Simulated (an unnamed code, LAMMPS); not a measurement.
# Amorphous Hg32S25Se7 (64 atoms): a short ab initio trajectory, part 2 of 2

Wanted: a short trajectory of amorphous Hg32S25Se7 (64 atoms) with its pair distributions.

unnamed code; Kohn-Sham DFT, PBE, PAW (set soft_2, large core), plane waves.

The cell: 32 Hg, 25 S and 7 Se. The quench rate of 5 K/ps is orders of magnitude faster than experiment. The network of bonds at the start is that of the classical potential that made the cell. Sampling is at Γ alone, for a cell whose shortest periodic width is 12 Å. The levels lack spin–orbit coupling.

So far. Step 3 (Dynamics started at 300 K): Mean square displacement from the first frame to the last: Hg 0.075 Å², S 0.31 Å², Se 0.17 Å².

## Step 3: Dynamics started at 300 K (continued)

The mean square displacement by time lag:

```csv
time lag (fs),Hg (Å²),S (Å²),Se (Å²)
2.0,2.0e-5,1.7e-4,6.8e-5
4.0,7.8e-5,6.8e-4,2.7e-4
8.0,3.1e-4,0.00272,0.00108
12.0,7.0e-4,0.00606,0.00243
14.0,9.4e-4,0.00820,0.00330
18.0,0.00155,0.0133,0.00542
22.0,0.00229,0.0196,0.00805
24.0,0.00272,0.0230,0.00954
28.0,0.00367,0.0306,0.0129
32.0,0.00474,0.0390,0.0167
36.0,0.00594,0.0479,0.0208
38.0,0.00659,0.0526,0.0231
42.0,0.00797,0.0622,0.0278
46.0,0.00945,0.0722,0.0328
48.0,0.0102,0.0772,0.0354
52.0,0.0119,0.0875,0.0408
56.0,0.0136,0.0978,0.0463
60.0,0.0154,0.108,0.0519
62.0,0.0163,0.113,0.0548
66.0,0.0183,0.123,0.0604
70.0,0.0203,0.133,0.0660
72.0,0.0213,0.138,0.0688
76.0,0.0235,0.148,0.0742
80.0,0.0257,0.157,0.0795
84.0,0.0279,0.167,0.0847
```

Over the second half of 166 fs the temperature averages 499 K, falling from about 558 to 450 K (means over the first and last quarter of that half). From first frame to last S has the largest mean square displacement, 0.31 Å² at the end; the farthest move is 1.56 Å. The mean temperature of 499 K lies well off the 300 K of the input, so the thermostat hasn't yet brought the run to equilibrium. The run spans 0.17 ps, too short for its means to be equilibrium values.

## Step 4: Local order late in the run

The g(r) is a mean over the second half; what follows it is taken at the last frame.

Density 7.29 g/cm³, 27.66 Å³ an atom.

Mean of 15 frames. Pair distribution functions g(r), in bins of 0.2 Å:

```csv
r (Å),total,Hg-Hg,Hg-S,Hg-Se,S-S,S-Se,Se-Se
1.80,0.01,0.00,0.00,0.00,0.09,0.00,0.00
2.00,0.03,0.00,0.00,0.00,0.19,0.00,0.00
2.20,0.13,0.00,0.23,0.00,0.24,0.00,0.00
2.40,1.51,0.00,3.62,0.67,0.15,0.00,0.00
2.60,2.38,0.00,4.35,5.59,0.43,0.00,0.00
2.80,1.17,0.00,1.62,3.70,0.79,0.10,0.00
3.00,0.58,0.38,0.53,1.66,0.56,0.12,0.00
3.20,0.41,0.31,0.28,0.88,0.78,0.13,0.00
3.40,0.38,0.57,0.29,0.44,0.47,0.07,0.00
3.60,0.48,1.16,0.21,0.03,0.53,0.20,0.89
3.80,1.06,1.74,0.60,0.57,1.33,1.05,2.52
4.00,1.44,2.43,0.94,0.61,1.71,1.23,2.01
4.20,1.62,2.44,0.76,0.62,2.24,3.23,2.29
4.40,1.59,1.45,1.38,0.66,2.21,2.80,3.66
4.60,1.48,1.58,1.37,1.24,1.30,2.01,3.37
4.80,0.94,0.57,1.12,1.01,0.97,0.89,2.35
5.00,0.83,0.64,1.07,0.70,0.63,0.91,0.46
5.20,0.83,0.49,1.07,1.12,0.73,0.59,0.64
5.40,0.75,0.75,0.87,0.96,0.64,0.20,0.00
5.60,0.86,0.93,1.06,1.01,0.55,0.11,1.16
5.80,0.81,0.82,0.82,1.04,0.85,0.39,0.63
```

Bonds by pair of elements; cutoffs follow the first minimum of g(r), held within bounds set by covalent radii, and pairs that aren't listed don't count as bonded:

```csv
pair A-B,cutoff (Å),bonds,mean length (Å),spread (Å),shortest (Å),B about A,A about B
Hg-S,3.15,78,2.59,0.156,2.26,2.44,3.12
Hg-Se,3.35,30,2.80,0.218,2.42,0.938,4.29
S-S,2.37,1,2.08,0,2.08,0.08,0.08
```

The cutoff for Hg-Se falls short of the minimum of g(r), so counts run low and odd coordinations can be artefacts.

How many atoms have how many bonded neighbours:

```csv
element,mean,2,3,4,5
Hg,3.38,1,19,11,1
S,3.2,5,11,8,1
Se,4.29,0,0,5,2
```

Bond angles (no mean is given where the spread exceeds 20°):

```csv
angle,count,mean (°),spread (°)
Hg-S-Hg,91,106,17.8
S-Hg-S,67,114,17.5
S-Hg-Se,55,110,17.1
Hg-Se-Hg,50,-,-
Se-Hg-Se,12,-,-
```

Bond length by coordination (bonds to H left out):

```csv
element,coordination,atoms,mean bond length (Å)
Hg,2,1,3.03
Hg,3,19,2.61
Hg,4,11,2.67
Hg,5,1,2.81
S,2,5,2.52
S,3,11,2.56
S,4,8,2.60
S,5,1,2.77
Se,4,5,2.77
Se,5,2,2.87
```

Rings of the network by King's shortest-path rule, up to 12 atoms, one path for each pair of neighbours; H, halogens, alkali and alkaline-earth atoms are left out, and the last column divides by all other atoms, bonded or not:

```csv
ring size (atoms),rings,per network atom
4,3,0.047
6,37,0.578
8,42,0.656
9,5,0.078
10,15,0.234
11,1,0.016
```

The Hg-S-Hg angle averages 106° with a spread of 18°. Rings of 8 atoms are the most common (41 % of those counted); sizes run from 4 to 11.

## Step 5: Single point at the last frame

The last frame is solved once more, with the analyses that the dynamics left out.

input.yaml reads:

```yaml
crystal:
  lattice:
    - [12.0967, 0.0, 0.0]
    - [0.0, 12.0967, 0.0]
    - [0.0, 0.0, 12.0967]
  atoms:
    - { symbol: Hg, position: [0.80193, 0.98304, 0.49702] }
    - { symbol: Hg, position: [0.76148, 0.13666, 0.24415] }
    - { symbol: Hg, position: [0.56805, 0.42811, 0.37851] }
    - { symbol: Hg, position: [0.16544, 0.41211, 0.5109] }
    - { symbol: Hg, position: [0.15964, 0.2874, 0.86743] }
    - { symbol: Hg, position: [0.36514, 0.28755, 0.60231] }
    - { symbol: Hg, position: [0.7136, 0.1488, 0.92676] }
    - { symbol: Hg, position: [0.85787, 0.91536, 0.72583] }
    - { symbol: Hg, position: [0.38981, 0.13641, 0.04606] }
    - { symbol: Hg, position: [0.35671, 0.62649, 0.20882] }
    - { symbol: Hg, position: [0.91933, 0.39005, 0.04349] }
    - { symbol: Hg, position: [0.71732, 0.66303, 0.95002] }
    - { symbol: Hg, position: [0.53545, 0.38386, 0.07906] }
    - { symbol: Hg, position: [0.53725, 0.86155, 0.81106] }
    - { symbol: Hg, position: [0.33906, 0.92479, 0.3586] }
    - { symbol: Hg, position: [0.27099, 0.86914, 0.95556] }
    - { symbol: Hg, position: [0.21891, 0.25401, 0.24276] }
    - { symbol: Hg, position: [0.04044, 0.6472, 0.05827] }
    - { symbol: Hg, position: [0.40508, 0.66704, 0.54596] }
    - { symbol: Hg, position: [0.0365, 0.62393, 0.7432] }
    - { symbol: Hg, position: [0.48124, 0.02442, 0.60711] }
    - { symbol: Hg, position: [0.08176, 0.14173, 0.55813] }
    - { symbol: Hg, position: [0.60933, 0.86681, 0.1833] }
    - { symbol: Hg, position: [0.20561, 0.89435, 0.63492] }
    - { symbol: Hg, position: [0.03331, 0.07114, 0.03315] }
    - { symbol: Hg, position: [0.32022, 0.57426, 0.90954] }
    - { symbol: Hg, position: [0.05268, 0.70976, 0.40334] }
    - { symbol: Hg, position: [0.55854, 0.42, 0.72268] }
    - { symbol: Hg, position: [0.98025, 0.91326, 0.21239] }
    - { symbol: Hg, position: [0.85684, 0.39438, 0.36957] }
    - { symbol: Hg, position: [0.74601, 0.67458, 0.5718] }
    - { symbol: Hg, position: [0.85859, 0.39302, 0.72119] }
    - { symbol: S, position: [0.15591, 0.95386, 0.44973] }
    - { symbol: S, position: [0.48132, 0.85742, 0.48601] }
    - { symbol: S, position: [0.27578, 0.08519, 0.9045] }
    - { symbol: S, position: [0.92618, 0.06352, 0.33746] }
    - { symbol: S, position: [0.66273, 0.12881, 0.59832] }
    - { symbol: S, position: [0.5679, 0.55507, 0.57184] }
    - { symbol: S, position: [0.06746, 0.28076, 0.38916] }
    - { symbol: S, position: [0.7327, 0.29832, 0.08891] }
    - { symbol: S, position: [0.87835, 0.5283, 0.89333] }
    - { symbol: S, position: [0.72273, 0.75748, 0.76467] }
    - { symbol: S, position: [0.99265, 0.20644, 0.73557] }
    - { symbol: S, position: [0.08895, 0.86153, 0.0644] }
    - { symbol: S, position: [0.07891, 0.27261, 0.07348] }
    - { symbol: S, position: [0.8939, 0.7003, 0.2853] }
    - { symbol: S, position: [0.29118, 0.0966, 0.65923] }
    - { symbol: S, position: [0.57844, 0.05244, 0.26578] }
    - { symbol: S, position: [0.22145, 0.51937, 0.0882] }
    - { symbol: S, position: [0.74081, 0.79489, 0.40128] }
    - { symbol: S, position: [0.68184, 0.23891, 0.72935] }
    - { symbol: S, position: [0.43641, 0.21732, 0.20779] }
    - { symbol: S, position: [0.88722, 0.05064, 0.88177] }
    - { symbol: S, position: [0.49219, 0.2624, 0.45349] }
    - { symbol: S, position: [0.51846, 0.49386, 0.90578] }
    - { symbol: S, position: [0.69502, 0.68695, 0.15604] }
    - { symbol: S, position: [0.55691, 0.55631, 0.21896] }
    - { symbol: Se, position: [0.24395, 0.42909, 0.72926] }
    - { symbol: Se, position: [0.92365, 0.54104, 0.57561] }
    - { symbol: Se, position: [0.24281, 0.60231, 0.4143] }
    - { symbol: Se, position: [0.55051, 0.00387, 0.95162] }
    - { symbol: Se, position: [0.08184, 0.82776, 0.79184] }
    - { symbol: Se, position: [0.3603, 0.74333, 0.76094] }
    - { symbol: Se, position: [0.37747, 0.83049, 0.15117] }
kpoints:
  mp_grid: { grid: [1, 1, 1] }
hamiltonian:
  xc: pbe
  pseudopotentials: { kind: paw, core: large }
scf:
  occupations: { method: fermi_dirac, width: 0.025 }
output:
  forces: true
  stress: true
  populations: intrinsic
  dos:
    method: { smearing: { sigma: 0.08 } }
    de: 0.1
    projected: { site_lists: { Hg: [Hg], S: [S], Se: [Se] } }
  eigenvalues: true
  write_density: true
  write_potential: true
  volumetric_format: npy
  elf: true
```

Command:

```bash
> dft run input.yaml --threads 4 --pin off --max-ram 8192MiB --backend cpu --events-out ev --progress --plain --runs-dir out
```

Numbers of over 12 decimals in the logs are rounded to 6 here.

The log of the run:

```text
[...]
Crystal: 64 atoms, lattice volume = 1770.112 Å³
Basis set: ecut = 420 eV, 34505 PW (Γ), exchange–correlation on 162×162×162 points (8 copies of the dense FFT grid, shifted against one another)
Bands: 352, of which v1, the nominal top of the filled ones, is band 288 counted from 1 (287 counted from 0)
Symmetry: 1 space group operations
[...]
k-points: 1
[...]
SCF iter   1: F=—  HF=-392879.952728 eV  |F-HF|=—  |Δ(HF+E_count)|=         —  Δρ=2.48e-2  dr2=2.18e1  ethr=3.10e-3  ⟨swp⟩=7.0  Hψ=1546  notcnv=0  defer=23
[...]
SCF iter  15: F=-392875.340757 eV  HF=-392875.340757 eV  |F-HF|=5.93e-8  |Δ(HF+E_count)|=   4.62e-8  Δρ=1.38e-6  dr2=7.69e-8  ethr=1.74e-11  ⟨swp⟩=18.0  Hψ=3495  notcnv=0
SCF 1 converged in 15 iterations: F = -392875.340757 eV  dr2 = 7.69e-8
[...]
SCF converged after 15 iterations
Free energy (F): -392875.340757 eV
[...]
Internal energy: -392875.315376 eV  (E = F + TS)
E sigma→0 (E₀):  -392875.328067 eV
Entropy (-TS):   -0.025380 eV (-0.397 meV/atom)
Fermi energy:    6.296781 eV
[...]
--- Forces (eV/Å), atoms counted from 1 ---
  atom   1  Hg     0.29929911    -0.50049704     0.18570796
  atom   2  Hg    -0.15483456     0.38958671    -0.36687197
  atom   3  Hg    -0.02045825     0.29017434     0.11306050
  atom   4  Hg    -0.12017412     0.33110605     0.13048030
  atom   5  Hg    -0.23953933    -0.59495304    -0.05418082
  atom   6  Hg    -0.08125668     0.25547274     0.25434625
  atom   7  Hg    -0.16586349    -0.05216741     0.55665960
  atom   8  Hg     0.32861554     0.12373691    -0.03661066
  atom   9  Hg    -0.42605453    -0.23506333    -0.40509793
  atom  10  Hg    -0.42195167    -0.19662750    -0.02049987
  atom  11  Hg    -0.40578775     0.33660380    -0.19186791
  atom  12  Hg    -0.16603025    -0.08059734     0.28085185
  atom  13  Hg    -0.13375353    -0.31937619     0.19046011
  atom  14  Hg    -0.12567748    -0.77200087    -0.66286080
[...]
atom  63  Se     0.14698663    -0.04963854     0.37415483
  atom  64  Se     0.18434161     0.56272051     0.34011147
  max |Σ_I F_I| component: 2.60e-5 eV/Å
--- Stress (GPa, compression-positive) ---
        1.770788      -0.108518       0.600342
       -0.108518       1.177083       0.106740
        0.600342       0.106740       1.600236
  P = ⅓ Tr σ = 1.5160 GPa (15.160 kbar)
--- Band table (eV) ---
[...]
--- intrinsic populations: 64 sites ---
  site symbol       q [e]
     0     Hg     11.2508
     1     Hg     11.0380
     2     Hg     11.0462
[...]
63     Se      7.0242
  spilling = 0.000000 (of n_electrons = 576.000000)
```

It took 26 s on 4 threads of Intel Xeon Platinum 8488C (Sapphire Rapids), shared host; peak memory 2.1 GiB; 92 s of CPU time.

Numbers from this run:

```yaml
free_energy: -392875.3408 eV
free_energy_per_atom: -6138.6772 eV/atom
scf_cycles: 15
pressure: 1.516 GPa
r_m_s_force_component: 0.3882 eV/Å
longest_force: 1.706 eV/Å
fermi_energy: 6.297 eV
levels_partly_filled_by_over_2_per_cent: 2
```

Length of the force by element:

```csv
element,coordination,atoms,mean length of the force (eV/Å),spread,least,most
Hg,all,32,0.568,0.279,0.224,1.71
S,all,25,0.646,0.323,0.141,1.66
Se,all,7,0.586,0.305,0.280,1.26
```

Intrinsic-atomic-orbital charges by element:

```csv
element,coordination,atoms,mean charge (e),spread,least,most
Hg,all,32,0.916,0.161,0.181,1.06
S,all,25,-0.893,0.194,-1.12,-0.480
Se,all,7,-0.998,0.0554,-1.07,-0.883
```

Density of states as counts of states in windows of 1 eV (from the Fermi level), total and the larger projections:

```csv
from (eV),to (eV),total,Hg d,S p,Hg s,Se p,S s
-14,-13,21.2,1.2,0.2,2.1,0.0,12.0
-13,-12,34.2,2.3,0.5,1.8,0.0,22.8
-12,-11,4.6,0.3,0.3,0.2,0.0,3.8
-11,-9,0.0,0.0,0.0,0.0,0.0,0.0
-9,-8,1.7,1.2,0.4,0.1,0.0,0.0
-8,-7,101.6,85.8,10.4,2.1,2.4,0.6
-7,-6,204.1,192.0,5.6,2.3,1.7,1.7
-6,-5,29.0,16.4,5.1,5.3,1.4,0.5
-5,-4,34.2,6.4,11.7,11.0,3.3,1.2
-4,-3,31.2,3.3,17.4,4.9,3.8,0.9
-3,-2,38.9,3.3,24.8,1.9,7.0,0.5
-2,-1,50.6,4.3,31.6,2.0,10.4,0.4
-1,0,19.9,1.1,11.7,1.8,4.1,0.3
0,1,15.9,0.4,7.3,4.7,1.4,0.5
1,2,27.4,0.6,9.0,10.7,2.6,0.6
2,3,23.8,0.3,6.6,7.9,1.9,0.3
3,4,23.7,0.1,1.9,1.7,0.4,0.1
```

The curve was stored every 0.10 eV, coarse against its broadening of 0.08 eV, so these counts are rough.

Between -16 and -14 eV lie 4 more states.

The levels nearest the highest filled one (over half full), pooled over k-points and spins:

```csv
level less the highest filled one (eV),occupation
-0.594,2
-0.494,2
-0.363,2
-0.242,2
-0.0769,1.99
0,1.87
0.133,0.134
0.277,0
0.568,0
0.607,0
0.713,0
0.870,0
```

Valence density in the ab plane at fractional z = 0.729, with atoms of Hg and S and Se within 0.2 Å of it. It is the smooth field of the valence electrons, not physical close to the nuclei.

Values in e/Å³, 13 rows by 16 columns, each cell a mean:
```
0.1 0.1 0.1 0.2 0.1 0.0 0.0 0.1 0.2 0.1 0.0 0.0 0.6 2.6 2.1 0.3
0.3 0.5 0.5 0.4 0.2 0.1 0.1 0.2 0.5 0.3 0.1 0.2 0.6 2.6 2.1 0.3
0.4 0.6 0.4 0.2 0.3 0.6 0.5 0.3 0.3 0.2 0.4 0.8 0.7 0.3 0.2 0.1
0.5 0.4 0.1 0.1 0.3 0.7 0.7 0.2 0.1 0.1 0.4 0.9 0.7 0.1 0.0 0.1
3.3 2.1 0.2 0.0 0.1 0.3 0.2 0.1 0.0 0.0 0.1 0.2 0.1 0.0 0.1 0.9
2.0 1.2 0.1 0.1 0.1 0.0 0.0 0.0 0.1 0.1 0.0 0.0 0.0 0.0 0.1 0.5
0.1 0.1 0.2 0.6 0.6 0.2 0.0 0.2 1.0 1.2 0.2 0.0 0.1 0.4 0.4 0.1
0.0 0.0 0.3 0.6 0.6 0.4 0.1 0.4 3.0 3.3 0.6 0.1 0.7 3.1 2.6 0.3
0.1 0.1 0.1 0.4 0.4 0.2 0.1 0.1 0.7 0.9 0.4 0.3 0.5 1.9 1.5 0.3
0.7 0.2 0.1 0.1 0.1 0.1 0.1 0.0 0.1 0.3 0.9 0.9 0.4 0.1 0.3 0.8
0.8 0.3 0.1 0.1 0.2 0.1 0.0 0.0 0.0 0.2 0.7 0.7 0.2 0.0 0.3 0.9
0.3 0.1 0.0 0.2 0.6 0.4 0.1 0.0 0.0 0.0 0.1 0.1 0.0 0.0 0.1 0.3
0.0 0.0 0.0 0.1 0.3 0.2 0.1 0.1 0.1 0.0 0.0 0.0 0.1 0.2 0.2 0.1
```
Columns run along a (12.1 Å), rows up along b (12.1 Å). Atoms in or near the plane, at fractional coordinates: Hg at (0.86, 0.92), Hg at (0.04, 0.62), Hg at (0.56, 0.42), Hg at (0.86, 0.39), S at (0.99, 0.21), S at (0.68, 0.24), Se at (0.24, 0.43).

ELF in the ab plane at fractional z = 0.729, with atoms of Hg and S and Se within 0.2 Å of it. It is the smooth field of the valence electrons, not physical close to the nuclei.

Ten even steps from '0' (0.00) to '9' (0.90), each cell a mean:
```
0011111111110001111100000234323331
2444322322000001122221001243000332
5888643332111111234332122233101322
7999863222366532234322466643333323
7888863125898875323224898885222114
4677642138963598422126996688410012
3333320038963698520026898997410012
3233320025899986300002578874100134
0003320001456652000000123321000233
1013310000011100000000000000000133
3333212454210000011110000000000123
2221147999862001233332100011221111
0001489746995102342234310123333221
0001698201896102420014310234202432
0001479635985102331023211233000332
2100146788742111233333444223212322
7641112333222110112247989742232346
8974111000111210001589637983113799
2786200001111100001589516984016983
4886200146654200000257778751017995
9863001589987410000013444310003799
5421002699997411110001111000000135
0000002579986311211000100000111000
0000001235543111111000000012332210
```
Columns run along a (12.1 Å), rows up along b (12.1 Å). Atoms in or near the plane, at fractional coordinates: Hg at (0.86, 0.92), Hg at (0.04, 0.62), Hg at (0.56, 0.42), Hg at (0.86, 0.39), S at (0.99, 0.21), S at (0.68, 0.24), Se at (0.24, 0.43).

Mean intrinsic-atomic-orbital charges: Hg +0.92, S -0.89, Se -1.00 e. Within 0.4 eV of the Fermi level the largest share is S p (69 % of the projected weight).

A closer look about Hg29, which bears the longest force: 14 atoms, nearest first, numbered in the order of the input, with positions taken from that point.

```csv
atom,x,y,z,distance (Å),bonds,intrinsic-atomic-orbital charge (e),Fx,Fy,Fz (eV/Å)
Hg29,0.00,0.00,0.00,0.00,3,0.96,-0.75,0.07,1.53
S44,1.31,-0.63,-1.79,2.31,4,-1.00,-0.42,-0.12,-0.47
S36,-0.65,1.82,1.51,2.45,3,-0.94,-0.02,-0.04,-0.13
S46,-1.04,-2.58,0.88,2.92,2,-0.63,-0.64,0.72,0.02
Hg25,0.64,1.91,-2.17,2.96,3,0.93,0.21,0.22,-0.50
Hg27,0.88,-2.46,2.31,3.49,3,0.86,0.59,-0.06,0.04
S33,2.12,0.49,2.87,3.61,3,-1.00,-0.46,-0.12,-0.57
Hg18,0.73,-3.22,-1.86,3.79,3,0.59,-0.26,-0.34,0.45
Hg2,-2.65,2.70,0.38,3.80,3,0.96,-0.15,0.39,-0.37
S50,-2.90,-1.43,2.28,3.96,2,-0.68,0.73,-0.26,0.16
Hg1,-2.16,0.84,3.44,4.15,3,0.75,0.30,-0.50,0.19
S56,-3.45,-2.74,-0.68,4.46,2,-0.51,-0.11,-0.38,-0.67
S53,-1.13,1.66,-4.00,4.47,3,-0.99,0.19,0.06,0.27
Hg23,-4.49,-0.56,-0.35,4.54,4,0.97,-0.18,0.54,0.05
```

The column of bonds counts only the pairs Hg-S within 3.15 Å, Hg-Se within 3.35 Å, S-S within 2.37 Å; other neighbours, such as metal atoms beside each other in a compound, aren't counted, and periodic images can show an atom twice.

## Step 6: Results

| Item | Value |
| --- | --- |
| mean temperature, second half | 499.5 K |
| temperature swing, second half | 44.73 K |
| free energy per atom | -6138.6772 eV/atom |
| pressure | 1.516 GPa |
| r.m.s. force component | 0.3882 eV/Å |
| wall time of the 2 DFT runs | 14 min |

**Reading.** Over the second half of 166 fs the temperature averages 499 K, falling from about 558 to 450 K (means over the first and last quarter of that half). The mean temperature of 499 K lies well off the 300 K of the input, so the thermostat hasn't yet brought the run to equilibrium. The run spans 0.17 ps, too short for its means to be equilibrium values. Counting bands leaves a spacing of only 0.13 eV (at Γ alone), which the smearing bridges: 2 levels are partly filled by over 2 %, so a gap, if any, is small at this level.

What to keep in mind: The pressure of 1.5 GPa is that of one thermal frame at a volume set beforehand, without the kinetic term.

[Logs are printed without paths, hosts, clocks, repeated set-up lines and the standing remarks that a program may print on its own settings, such as how far it seeks lower states.]

[Hosts, paths, dates, database ids (printed as entryN), source tags and the programs' standing remarks are cut or masked in the printed files.]
